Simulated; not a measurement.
Entries from a set of simulations; values are calculated unless marked as measured. Some values are withheld and marked by numbers in brackets.

## Vibrations at V_B-H1 in BP (F-43m)

The cell holds 64 atoms: 31 B, 32 P and 1 H. Cell: a = 9.073 Å, b = 9.073 Å, c = 9.073 Å, α = 90.0°, β = 90.0°, γ = 90.0°. It derives from BP (space group F-43m). Nearest the centre at fractional (0.500, 0.500, 0.500): H64 at 0.74 Å, P46 at 2.06 Å, P31 at 2.07 Å, P53 at 2.07 Å, P8 at 2.12 Å, B42 at 3.20 Å, B44 at 3.20 Å, B27 at 3.21 Å.

| Quantity | Value |
| --- | --- |
| method | plane-wave PAW DFT, r2SCAN; finite-displacement force constants among the atoms nearest to a defect, the others at rest |
| program | unnamed code |
| settings | cutoff 500 eV, 1×1×1 k-mesh, smearing width 0.01 eV, host energy dense -458.344 eV/atom, host miss at planned k 0.108204 eV/atom, planned k 1x1x1 Gamma-centred, sites displaced 5, cell from the host's, relaxed in a run of its own |
| cost | 1 run, 6.7 min in all on 4 threads of Arm Neoverse V2, shared host (the runs of this entry) |
| notes | One k-point samples the zone, so gaps and level spacings can miss the band edges. The program’s warnings: locked moment state unchecked and xc grid below advised for finite displacements. Limits: harmonic modes at zero temperature, the far atoms held, one cell of 64 atoms sampled at the zone centre, and r2SCAN’s own bond lengths, which move frequencies by a few per cent. The run warns that the grid of the exchange–correlation energy is coarse for finite displacements. |
| atoms displaced | 5 |
| highest modes | [1] |
| highest mode lies on | H64, share 0.97 |

## BP (F-43m):V_B-H1 (−2), local modes and isotope shifts

The cell holds 64 atoms: 31 B, 32 P and 1 H. Cell: a = 9.073 Å, b = 9.073 Å, c = 9.073 Å, α = 90.0°, β = 90.0°, γ = 90.0°. It derives from BP (space group F-43m). Nearest the centre at fractional (0.500, 0.500, 0.500): H64 at 0.69 Å, P53 at 2.01 Å, P46 at 2.03 Å, P31 at 2.03 Å, P8 at 2.08 Å, B58 at 3.22 Å, B59 at 3.22 Å, B57 at 3.22 Å. The cell carries charge −2.

| Property | Result |
| --- | --- |
| method | plane-wave PAW DFT, r2SCAN; finite-displacement force constants among the atoms nearest to a defect, the others at rest |
| program | unnamed code |
| settings | cutoff 500 eV, 1×1×1 k-mesh, smearing width 0.01 eV, host energy dense -458.344 eV/atom, host miss at planned k 0.108204 eV/atom, planned k 1x1x1 Gamma-centred, sites displaced 5, cell from the host's, relaxed in a run of its own |
| cost | 1 run, 2.8 min in all on 4 threads of Arm Neoverse V2, shared host (the runs of this entry) |
| notes | The cell carries charge −2 in a uniform background. One k-point samples the zone, so gaps and level spacings can miss the band edges. The program’s warnings: xc grid below advised for finite displacements. Limits: harmonic modes at zero temperature, the far atoms held, one cell of 64 atoms sampled at the zone centre, and r2SCAN’s own bond lengths, which move frequencies by a few per cent. The run warns that the grid of the exchange–correlation energy is coarse for finite displacements. |
| atoms displaced | 5 |
| highest modes | [3] |
| highest mode lies on | [2] |

Fill in the bracketed values.

[1] highest modes (B31P32H (V_B-H1)): 2537, 734 (2 modes), 450, 449 (2 modes) cm⁻¹. The highest mode among the displaced atoms lies at 2537 cm⁻¹, with a share of 0.97 on H64.
[2] highest mode lies on (B31P32H (V_B-H1)): H64, share 0.97. The highest mode among the displaced atoms lies at 2363 cm⁻¹, with a share of 0.97 on H64.
[3] highest modes (B31P32H (V_B-H1)): 2363, 560, 511, 432 cm⁻¹. The highest mode among the displaced atoms lies at 2363 cm⁻¹, with a share of 0.97 on H64.

[Hosts, paths, dates, database ids (printed as entryN), source tags and the programs' standing remarks are cut or masked in the printed files.]
